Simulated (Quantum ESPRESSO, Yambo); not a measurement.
# Quasiparticle gap of SrCl2 (1T monolayer) in Yambo, part 2 of 2

Aim: the G0W0 gap of SrCl2 (1T monolayer) on PBE, step by step.

Quantum ESPRESSO 7.5 and Yambo 5.3.0; PBE and many-body steps on it, plane waves. Known limits of the many-body steps: not at the basis limit; no spin-orbit coupling.

So far. Step 3 (Bands along the symmetry lines): The gap is 5.768 eV, −0.004 eV from the run before at this level. Step 4 (Empty states on the mesh, 6×6×1 mesh, 89 bands): On this mesh the gap is 5.778 eV.

### 5. Conversion and set-up

This step: Yambo 5.3.0; conversion and set-up on PBE, plane waves, norm-conserving pseudopotentials.

The states are converted to the many-body program's format and the q mesh is built.

On the command line:

```console
> (cd o/x.save; p2y > p2y.log; mv SAVE ../..); yambo > setup.log
```

The log of the run:

```text
 Yambo, version 5.3.0

 [02] CORE Variables Setup
 =========================

  [02.01] Unit cells
  ==================

  Cell kind             :  HCP
  Atoms in the cell     :  Sr  Cl
  number of Sr atoms    :  1
  number of Cl atoms    :  2

  List of atomic masses
  Mass of Sr    :  87.62000
  Mass of Cl    :  35.45000

  List of atomic coordinates    : [cc]
  Sr1       :   0.00000   0.00000  15.11781  order 1
  Cl1       : -0.60952E-09   4.8561       17.752      order 2
  Cl2       :   4.20548   2.42803  12.48380  order 3

  Alat factors          :   8.41096   7.28410  30.23562 [a.u.]
  Direct lattice volume :   1852.42    [a.u.]
  Direct lattice vectors:  A[ 1 ]  A[ 2 ]  A[ 3 ]
   A[ 1 ]:   1.0000      0.51886E-10   0.0000      [iru]
    8.4110      0.37795E-09   0.0000      [cc]
   A[ 2 ]: -0.500000  1.000000  0.000000  [iru]
  -4.205480  7.284105  0.000000  [cc]
   A[ 3 ]:  0.000000  0.000000  1.000000  [iru]
    0.00000   0.00000  30.23562  [cc]

  Recip. lattice volume :  0.133906 [a.u.]
  Recip. lattice vectors:  B[ 1 ]  B[ 2 ]  B[ 3 ]
   B[ 1 ]:  1.000000  0.500000  0.000000  [iku]
   0.747024  0.431294 -0.000000  [cc]
   B[ 2 ]: -0.51886E-10   1.0000       0.0000      [iku]
  -0.38760E-10  0.86259       0.0000      [cc]
   B[ 3 ]:  0.000000  0.000000  1.000000  [iku]
   0.000000 -0.000000  0.207807  [cc]

  [02.02] Symmetries
  ==================

  Inversion symmetry    : yes
  Spatial inversion     : yes
  Inversion index       :   7
  K-space Time-reversal : no
  Magnetic symmetries   : no
  Group table correct   : yes
  Symmetries units      :  [cc]

   [S  1]:   1.0000      0.20780E-26   0.0000      0.89937E-16   1.0000       0.0000       0.0000       0.0000       1.0000
   [S  2]:   1.0000      0.89870E-10   0.0000      0.77830E-10  -1.0000       0.0000       0.0000       0.0000      -1.0000
   [S  3]: -0.500000  0.866025  0.000000 -0.866025 -0.500000  0.000000  0.000000  0.000000  1.000000
[...]
[S 11]:  0.500000  0.866025  0.000000  0.866025 -0.500000  0.000000  0.000000  0.000000  1.000000
   [S 12]:  0.500000 -0.866025  0.000000 -0.866025 -0.500000  0.000000  0.000000  0.000000  1.000000

  [02.03] Reciprocal space
  ========================

  nG shells         :   4772
  nG charge         :  104635
  nG WFs            :  15795
  nC WFs            :  13170
  G-vecs. in first 80 shells:  [ Number ]
     1    3    5    7    9   15   27   39   41
    53   65   67   79   81   87   99  111  123
   135  137  149  161  167  179  191  203  215
[...]
803   815   827   839   851   863   875   899
  ...
  Shell energy in first 80 shells:  [ mHa ]
[...]
3381.52      3434.63      3481.27      3542.59      3647.31      3649.04      3662.21      3693.74      3728.72
    3888.06      3986.09      4021.07      4100.74      4125.58      4225.33      4232.02      4353.16      4406.27
[...]
K/Q-points units:
  rlu = crystal or reduced units; cc = cartesian coordinates; iku = interal k-units

  K [1]          [rlu]:  0.000000  0.000000  0.000000
         WF components:  13039
  K [2]          [rlu]: -0.35442E-26  0.16667       0.0000
         WF components:  13079
  K [3]          [rlu]: -0.51806E-27  0.33333       0.0000
         WF components:  13080
  K [4]          [rlu]:  0.66917E-27 -0.50000       0.0000
         WF components:  13072
  K [5]          [rlu]:  0.166667  0.166667  0.000000
         WF components:  13094
  K [6]          [rlu]:  0.166667  0.333333  0.000000
         WF components:  13135
  K [7]          [rlu]:  0.333333  0.333333  0.000000
         WF components:  13170

  [02.05] Energies & Occupations
  ==============================

  [X] === General ===
  [X] Electronic Temperature                        :  0.000000  0.000000 [eV K]
  [X] Bosonic    Temperature                        :  0.000000  0.000000 [eV K]
  [X] Finite Temperature mode                       : no
  [X] El. density                                   :  0.87431E+23 [cm-3]
  [X] Fermi Level                                   : -4.668063 [eV]

  [X] === Gaps and Widths ===
  [X] Conduction Band Min                           :  5.777832 [eV]
  [X] Valence Band Max                              :  0.000000 [eV]
  [X] Filled Bands                                  :  12
  [X] Empty Bands                                   :   13   89
  [X] Direct Gap                                    :  5.861977 [eV]
  [X] Direct Gap localized at k                     :  1
  [X] Indirect Gap                                  :  5.777832 [eV]
  [X] Indirect Gap between kpts                     :   5   1
  [X] Last valence band width                       :  0.332858 [eV]
  [X] 1st conduction band width                     :  1.205854 [eV]

  E @ K [1]:  [eV]
  -32.34539 -14.57985 -14.30880 -14.30880 -12.42642 -11.92270  -1.17089  -0.97314
[...]
occ @ K [1]
[...]
E @ K [2]:  [eV]
[...]
occ @ K [2]
[...]
E @ K [3]:  [eV]
[...]
occ @ K [3]
[...]
E @ K [4]:  [eV]
[...]
occ @ K [4]
[...]
E @ K [5]:  [eV]
[...]
occ @ K [5]
[...]
E @ K [6]:  [eV]
[...]
occ @ K [6]
[...]
E @ K [7]:  [eV]
[...]
occ @ K [7]
[...]
2.000000  2.000000  2.000000  2.000000  0.000000  0.000000  0.000000  0.000000
   0.000000  0.000000  0.000000  0.000000  0.000000  0.000000  0.000000  0.000000

 [03] Transferred momenta grid and indexing
 ==========================================

 IBZ Q-points                                      :   7
 BZ  Q-points                                      :   36

 K/Q-points units:
 rlu = crystal or reduced units; cc = cartesian coordinates; iku = interal k-units

 Q [1]          [rlu]:  0.000000  0.000000  0.000000
 Q [2]          [rlu]:  0.17308E-16  0.16667       0.0000
 Q [3]          [rlu]:  0.34617E-16  0.33333       0.0000
 Q [4]          [rlu]: -0.51925E-16 -0.50000       0.0000
 Q [5]          [rlu]:  0.166667  0.166667  0.000000
 Q [6]          [rlu]:  0.166667  0.333333  0.000000
 Q [7]          [rlu]:  0.333333  0.333333  0.000000

  [03.01] X indexes
  =================

   [03.01.01] Sigma indexes
   ========================

 [06] Game Over & Game summary
```

### 6. Screening and self-energy, 6×6×1 mesh, 89 bands, screening to 74.8 eV

G0W0 replaces the xc potential by the self-energy, built once from these orbitals. Only a window of levels is corrected, while the sums run over the empty bands that the input names.

This step: G0W0 on PBE, plane waves, norm-conserving pseudopotentials.

Input file gw1.in:

```
HF_and_locXC
gw0
dyson
ppa
em1d
rim_cut
rim_w
RandQpts= 3000000
RandGvec= 100 RL
CUTGeo= "slab z"
RandGvecW= 9 RL
EXXRLvcs= 56 Ry
VXCRLvcs= 224 Ry
Chimod= "HARTREE"
% BndsRnXp
 1 | 89 |
%
NGsBlkXp= 5.5 Ry
% LongDrXp
 1 | 1 | 0 |
%
% GbndRnge
 1 | 89 |
%
DysSolver= "n"
ExtendOut
PPAPntXp= 27.21138 eV
% QPkrange
 1 | 7 | 6 | 17 |
%
```

On the command line:

```console
> OMP_NUM_THREADS=1 mpirun -n 4 yambo -F gw1.in -J gw1 -C gw1 > gw1.log
```

The log of the run:

```text
 Yambo, version 5.3.0

 [02] CORE Variables Setup
 =========================

  [... cell, symmetries and grids as in the set-up ...]

  [02.05] Energies & Occupations
  ==============================

  [X] === General ===
  [X] Electronic Temperature                        :  0.000000  0.000000 [eV K]
  [X] Bosonic    Temperature                        :  0.000000  0.000000 [eV K]
  [X] Finite Temperature mode                       : no
  [X] El. density                                   :  0.87431E+23 [cm-3]
  [X] Fermi Level                                   : -4.668063 [eV]

  [X] === Gaps and Widths ===
  [X] Conduction Band Min                           :  5.777832 [eV]
  [X] Valence Band Max                              :  0.000000 [eV]
  [X] Filled Bands                                  :  12
  [X] Empty Bands                                   :   13   89
  [X] Direct Gap                                    :  5.861977 [eV]
  [X] Direct Gap localized at k                     :  1
  [X] Indirect Gap                                  :  5.777832 [eV]
  [X] Indirect Gap between kpts                     :   5   1
  [X] Last valence band width                       :  0.332858 [eV]
  [X] 1st conduction band width                     :  1.205854 [eV]

 [03] Transferred momenta grid and indexing
 ==========================================

 IBZ Q-points                                      :   7
 BZ  Q-points                                      :   36

 K/Q-points units:
 rlu = crystal or reduced units; cc = cartesian coordinates; iku = interal k-units

 Q [1]          [rlu]:  0.000000  0.000000  0.000000
 Q [2]          [rlu]:  0.17308E-16  0.16667       0.0000
 Q [3]          [rlu]:  0.34617E-16  0.33333       0.0000
 Q [4]          [rlu]: -0.51925E-16 -0.50000       0.0000
 Q [5]          [rlu]:  0.166667  0.166667  0.000000
 Q [6]          [rlu]:  0.166667  0.333333  0.000000
 Q [7]          [rlu]:  0.333333  0.333333  0.000000

 [04] Coloumb potential Random Integration (RIM)
 ===============================================

 Performing RIM of v_slab

  [04.01] RIM initialization
  ==========================

  * Diagonal components only detected *

  8 x (sBL volume)        :  0.029757 [a.u.]
  sBZ random points       :  3000000
  Points outside the sBZ  :  24000829
  RL volume               :  0.133906 [a.u.]
  Integrated volume       :  0.133901 [a.u.]

  [04.02] RIM integrals
  =====================

  Gamma point sphere radius             :  0.033757 [a.u.]
  Points outside the sphere             :  2398884
  [Int_sBZ(q=0) 1/q^2]*(Vol_sBZ)^(-1/3) =:  7.432699
                                 should be <:  7.795600

  Summary of Coulomb integrals for non-metallic bands |Q|[au] RIM/Bare

  Q [1] 0.100000E-4 0.953448 * Q [2] 0.143765 0.973691
  Q [5] 0.249008 1.017162 * Q [3] 0.287530 1.018887
  Q [6] 0.380366 1.016290 * Q [4] 0.431294 1.013857
  Q [7] 0.498016 1.011105
  Non-periodic chartesian directions : none
  Optical renormalization            :  30.23562 [au]
  Polarizability dimension           : length

 [05] Coloumb potential CutOffslab
 =================================

 Cut directionsZ
 Slab Cutoff:Z
 Symmetry test passed : yes

 [06] Dipoles
 ============

  [06.01] Setup: observables and procedures
  =========================================

  [WARNING] [x,Vnl] slows the Dipoles computation. To neglect it rename the ns.kb_pp file

 [07] Dynamic Dielectric Matrix (PPA)
 ====================================

 [WR./gw1//ndb.pp]---------------------------------------------------------------
  Brillouin Zone Q/K grids (IBZ/BZ)                :    7   36    7   36
  RL vectors                                       :  15809 [WF]
  Coulomb cutoff potential                         : slab z
  Electronic Temperature                           :  0.000000 [K]
  Bosonic    Temperature                           :  0.000000 [K]
  PPA    diel. fun.  energies                      : Perdew, Burke & Ernzerhof(X)+Perdew, Burke & Ernzerhof(C)
  wavefunctions                                    : Perdew, Burke & Ernzerhof(X)+Perdew, Burke & Ernzerhof(C)
  Global Gauge                                     : length
  X matrix size                                    :   487
  X band range                                     :    1   89
  X e/h energy range                               : -1.000000 -1.000000 [eV]
  X Time ordering                                  : R
  X Hxc Kernel                                     : HARTREE
  X Drude frequency                                :  0.000000  0.000000
  X poles                                          :  100.0000 [o/o]
  RL vectors in the sum                            :  15809
  [r,Vnl] included                                 : yes
  Field direction                                  :  0.707107E-5  0.707107E-5   0.00000
  BZ energy Double Grid                            : no
  BZ energy DbGd points                            : 0
  BZ Q point size factor                           : -1.000000
  X Optical Averaged directions                    : none

 [08] Local Exchange-Correlation + Non-Local Fock
 ================================================

 [VXC] Plane waves :  104635
 [EXS] Plane waves :  13063

 QP @ state[ 1 ] K range:   1   7
 QP @ state[ 1 ] b range:   6  17

 [xc] Functional : Perdew, Burke & Ernzerhof(X)+Perdew, Burke & Ernzerhof(C)
 [xc] LIBXC used to calculate xc functional
  PP Number of Atomic Species                      :  2
  NLCC RL compoments                               :  104635
  PP Number of Atomic Species                      :  2
  NLCC RL compoments                               :  104635

 [xc] E_xc :  -10.26585 [Ha]
      E_xc :  -20.53171 [Ry]

  Local XC kind (lXC) : Perdew, Burke & Ernzerhof(X)+Perdew, Burke & Ernzerhof(C)
  Non-Local XC kind (nlXC) : Hartree-Fock

  Corrections @ K [1] :  [eV]
 <6|nlXC|6> = -24.69345 -0.25842E-16 <6|lXC|6> = -15.99098 -0.37763E-15
 <7|nlXC|7> = -17.67913  0.12820E-17 <7|lXC|7> = -12.84026  0.14161E-15
 <8|nlXC|8> = -18.17481  0.56870E-17 <8|lXC|8> = -13.52591 -0.37763E-15
 <9|nlXC|9> = -18.17481 -0.65779E-17 <9|lXC|9> = -13.52591 -0.18882E-15
 <10|nlXC|10> = -18.75080  0.12026E-16 <10|lXC|10> = -14.27239 -0.18882E-15
 <11|nlXC|11> = -18.75080 -0.43330E-17 <11|lXC|11> = -14.27239  0.37763E-15
 <12|nlXC|12> = -18.25151 -0.17392E-17 <12|lXC|12> = -13.70186 -0.11228E-29
 <13|nlXC|13> = -2.713350  0.65384E-18 <13|lXC|13> = -6.218284  0.94408E-16
 <14|nlXC|14> = -4.916542 -0.39760E-18 <14|lXC|14> = -10.05039  0.70806E-16
 <15|nlXC|15> = -4.916538  0.25988E-18 <15|lXC|15> = -10.05039  0.65994E-30
[...]
Corrections @ K [2] :  [eV]
[...]
Corrections @ K [3] :  [eV]
[...]
Corrections @ K [4] :  [eV]
[...]
Corrections @ K [5] :  [eV]
[...]
Corrections @ K [6] :  [eV]
[...]
Corrections @ K [7] :  [eV]
[...]
<13|nlXC|13> = -4.129833  0.39954E-18 <13|lXC|13> = -8.873181  0.94408E-16
 <14|nlXC|14> = -4.984253  0.25397E-18 <14|lXC|14> = -9.876363  0.12981E-15
 <15|nlXC|15> = -4.984248  0.10699E-17 <15|lXC|15> = -9.876358 -0.94408E-16
 <16|nlXC|16> = -5.732726  0.20501E-18 <16|lXC|16> = -11.31278 -0.94408E-16
 <17|nlXC|17> = -5.732730 -0.33814E-18 <17|lXC|17> = -11.31278  0.47204E-16

  [08.01] Hartree-Fock occupations report
  =======================================

  [Hartree-Fock] === General ===
  [Hartree-Fock] Electronic Temperature             :  0.000000  0.000000 [eV K]
  [Hartree-Fock] Bosonic    Temperature             :  0.000000  0.000000 [eV K]
  [Hartree-Fock] Finite Temperature mode            : no
  [Hartree-Fock] El. density                        :  0.87431E+23 [cm-3]
  [Hartree-Fock] Fermi Level                        : -4.668063 [eV]

  [Hartree-Fock] === Gaps and Widths ===
  [Hartree-Fock] Conduction Band Min                :  9.282766 [eV]
  [Hartree-Fock] Valence Band Max                   : -4.520156 [eV]
  [Hartree-Fock] Filled Bands                       :  12
  [Hartree-Fock] Empty Bands                        :   13   89
  [Hartree-Fock] Direct Gap                         :  13.91656 [eV]
  [Hartree-Fock] Direct Gap localized at k          :  1
  [Hartree-Fock] Indirect Gap                       :  13.80292 [eV]
  [Hartree-Fock] Indirect Gap between kpts          :   5   1
  [Hartree-Fock] Last valence band width            :  0.418937 [eV]
  [Hartree-Fock] 1st conduction band width          :  2.444268 [eV]

 [09] Dyson equation: Newton solver
 ==================================

  [09.01] RIM-W interpolation
  ===========================

  [WARNING] RIM-W works only for 2D semiconductors with slab cutoff
  Found compatible q grid: 2D
  q_min[ 1 ]:  0.16667      0.18776E-11   0.0000     [rlu]
   0.166667  0.083333  0.000000 [iku]
  q_min[ 2 ]:  0.23171E-11  0.16667       0.0000     [rlu]
  -0.63306E-11  0.16667       0.0000     [iku]
  G-vectors :   9
  G-vectors loaded:   61
  Number of interpolated frequencies:  2

  Evaluating coefficients q = 0
  Evaluating coefficients q = 0

  [09.02] RIM-W integrals
  =======================

  8 x (sBL volume)        :  0.029757 [a.u.]
  sBZ random points       :  3000000
  Points outside the sBZ  :  24000829
  RL volume               :  0.133906 [a.u.]
  Integrated volume       :  0.133901 [a.u.]

  [09.03] RIM integrals
  =====================

  Comparison between head Wc = W - v averages: < Wc > [au] RIM-W/RIM

   < -Wc [Q = 1] > 0.865798E-2 0.469865E-5 * < -Wc [Q = 2] > 0.002432 0.002359
   < -Wc [Q = 3] > 0.547940E-3 0.540986E-3 * < -Wc [Q = 4] > 0.204436E-3 0.202888E-3
   < -Wc [Q = 5] > 0.763881E-3 0.753040E-3 * < -Wc [Q = 6] > 0.279656E-3 0.277367E-3
   < -Wc [Q = 7] > 0.141792E-3 0.141125E-3

  Comparison between head Wc = W - v averages: < Wc > [au] RIM-W/RIM

   < -Wc [G = 1,G`=0] > 0.865798E-2 0.469865E-5 * < -Wc [G = 2,G`=0] >-0.863186E-3  0.00000
   < -Wc [G = 3,G`=0] >-0.863134E-3  0.00000 * < -Wc [G = 4,G`=0] > 0.256737E-4  0.00000
   < -Wc [G = 5,G`=0] > 0.256662E-4  0.00000 * < -Wc [G = 6,G`=0] > 0.316496E-4  0.00000
   < -Wc [G = 7,G`=0] > 0.316636E-4  0.00000 * < -Wc [G = 8,G`=0] >-0.103586E-4  0.00000
   < -Wc [G = 9,G`=0] >-0.103606E-4  0.00000

 [10] G0W0 (W PPA)
 =================

 [  GW  ] Bands range     :    1   89
 [GW/PPA] G damping       :  0.100000 [eV]

 QP @ state[ 1 ] K range:   1   7
 QP @ state[ 1 ] b range:   6  17

  Sc/G bands                                       :    1   89
  Sc/G damping                                     :  0.100000 ev
  Sc bands terminator                              : no
  Sx RL components                                 :  13063

  QP @ state[ 1 ] K range                          :   1   7
  QP @ state[ 1 ] b range                          :   6  17
  GF energies kind                                 : Perdew, Burke & Ernzerhof(X)+Perdew, Burke & Ernzerhof(C)
  GF WF`s kind                                     : Perdew, Burke & Ernzerhof(X)+Perdew, Burke & Ernzerhof(C)
  Xs energies kind                                 : Perdew, Burke & Ernzerhof(X)+Perdew, Burke & Ernzerhof(C)
  Xs WF`s kind                                     : Perdew, Burke & Ernzerhof(X)+Perdew, Burke & Ernzerhof(C)

 [14] Game Over & Game summary
```

This step gave:

```yaml
g0w0_gap_on_the_mesh: 9.091 eV
starting_gap_on_the_mesh: 5.778 eV
k_of_the_valence_top: 0.1667, 0.1667, 0
k_of_the_conduction_bottom: 0, 0, 0
least_direct_g0w0_gap_on_the_computed_points: 9.227 eV
z_at_the_valence_top: 0.8308
z_at_the_conduction_bottom: 0.8993
```

The gap on the mesh goes from 5.78 eV to 9.09 eV, a correction of +3.31 eV.

Limits: finite bands, cutoff and mesh; no spin-orbit coupling. v1 is the top filled band, c1 the lowest empty one. Levels before and after the correction, in eV, zero at the valence-band top of each column:

|  | conduction bottom | valence top |
| --- | --- | --- |
| Kohn-Sham | 5.78 | 0.00 |
| G0W0 | 9.09 | 0.00 |

|  | level | energy (eV) |
| --- | --- | --- |
| Kohn-Sham | Γ v3-v2 | -0.164 |
| Kohn-Sham | Γ v1 | -0.084 |
| Kohn-Sham | Γ c1 | 5.778 |
| Kohn-Sham | Γ c2-c3 | 6.919 |
| Kohn-Sham | (0.167 0.167 0) v3 | -0.493 |
| Kohn-Sham | (0.167 0.167 0) v2 | -0.388 |
| Kohn-Sham | (0.167 0.167 0) v1 | 0.000 |
| Kohn-Sham | (0.167 0.167 0) c1 | 6.657 |
| Kohn-Sham | (0.167 0.167 0) c2 | 6.843 |
| Kohn-Sham | (0.167 0.167 0) c3 | 7.383 |
| G0W0 | Γ v3-v2 | -0.136 |
| G0W0 | Γ v1 | -0.136 |
| G0W0 | Γ c1 | 9.091 |
| G0W0 | Γ c2-c3 | 11.414 |
| G0W0 | (0.167 0.167 0) v3 | -0.592 |
| G0W0 | (0.167 0.167 0) v2 | -0.403 |
| G0W0 | (0.167 0.167 0) v1 | 0.000 |
| G0W0 | (0.167 0.167 0) c1 | 10.905 |
| G0W0 | (0.167 0.167 0) c2 | 10.726 |
| G0W0 | (0.167 0.167 0) c3 | 11.392 |

### 7. Where the time went

Times are wall times on the hardware named with each run, good to a factor of about two.

| step | time | memory (GiB) |
| --- | --- | --- |
| ground state | 18 s | 0.54 |
| bands along the symmetry lines | 16 s | 0.41 |
| empty states on the mesh | 32 s | 0.72 |

### 8. Summary of results

| Property | Result |
| --- | --- |
| PBE gap | 5.77 eV, indirect |
| G0W0 gap on the mesh | 9.09 eV |
| GW settings | 6×6×1 mesh, 89 bands, screening to 74.8 eV, Godby-Needs plasmon pole |
| known limits | not at the basis limit; no spin-orbit coupling |

In words: G0W0 moves the gap on the mesh from 5.78 eV to 9.09 eV (+3.31 eV), with Z of 0.83 and 0.90 at the edges. The dearest step here is «screening and self-energy». Bands and cutoff are finite, so the gap is not at the basis limit. The miss can reach some tenths of an eV and take either sign; the mesh is an error of its own. The many-body steps are scalar-relativistic: spin-orbit coupling is not in them.

[Paths, hosts, dates, memory and timing lines, banners, echoed tables and standing remarks are left out of the program output.]

[Logs are printed without paths, hosts, clocks, repeated set-up lines and the standing remarks that a program may print on its own settings, such as how far it seeks lower states.]

[Runs of the session that timed out or met a known fault of the program may be left out.]

[Hosts, paths, dates, database ids (printed as entryN), source tags and the programs' standing remarks are cut or masked in the printed files.]
